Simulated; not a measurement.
Records of electronic-structure calculations. Some values are withheld and marked by numbers in brackets.

```
! title: The 2H-MoTe2 bilayer (2H stacking) under a gate
! method: plane-wave DFT, PBE-D3(BJ), built-in PAW (and 1 further level or step)
! program: unnamed code
! settings of one run: cutoff 420 eV, 48×48×1 k-mesh, Fermi-Dirac occupations, smearing width 0.02585 eV, 2 layers, stack 2H-MoTe2 bilayer (2H stacking), gates one, above, added electrons 0, PAW set soft 2, distance from the layer to a gate 4 Å
! cost: 13 runs, 53 min in all on 4 threads of Arm Neoverse V2, shared host (the runs of this entry)
! notes: The program’s warnings: xc potential rough in thin density. Spin-orbit coupling is left out, which matters for the bands of elements this heavy.
! gap with uncharged gates: 0.832 eV
! gate voltage at 11×10¹³ holes per cm²: [1]
! gate voltage at 6×10¹³ electrons per cm²: +3.54 V
! total capacitance near 9×10¹³ holes per cm²: 2.96 µF/cm²
CELL_PARAMETERS angstrom
3.50031 0.00000 0.00000
-1.75015 3.03136 0.00000
0.00000 0.00000 51.28494
ATOMIC_POSITIONS crystal
Te 0.33333 0.66667 0.39778
Mo 0.00000 0.00000 0.43319
Te 0.33333 0.66667 0.46865
Te 0.00000 0.00000 0.53135
Mo 0.33333 0.66667 0.56681
Te 0.00000 0.00000 0.60222
```

Q: Give the missing entries.

[1] gate voltage at 11×10¹³ holes per cm² (2H-MoTe2 bilayer, 2H (AA')): -6.40 V. Putting 11×10¹³ holes per cm² on the layer takes -6.40 V on the gate; how far the Fermi level moves against the bands is taken for single layers without spin and with an even electron count alone.

[Logs are printed without paths, hosts, clocks, repeated set-up lines and the standing remarks that a program may print on its own settings, such as how far it seeks lower states.]

[Hosts, paths, dates, database ids (printed as entryN), source tags and the programs' standing remarks are cut or masked in the printed files.]

[Maps of the electrostatic potential energy from the program leave out the sawtooth potential of an applied field or a dipole correction, so their vacuum need not be flat; planar profiles and work functions include it.]
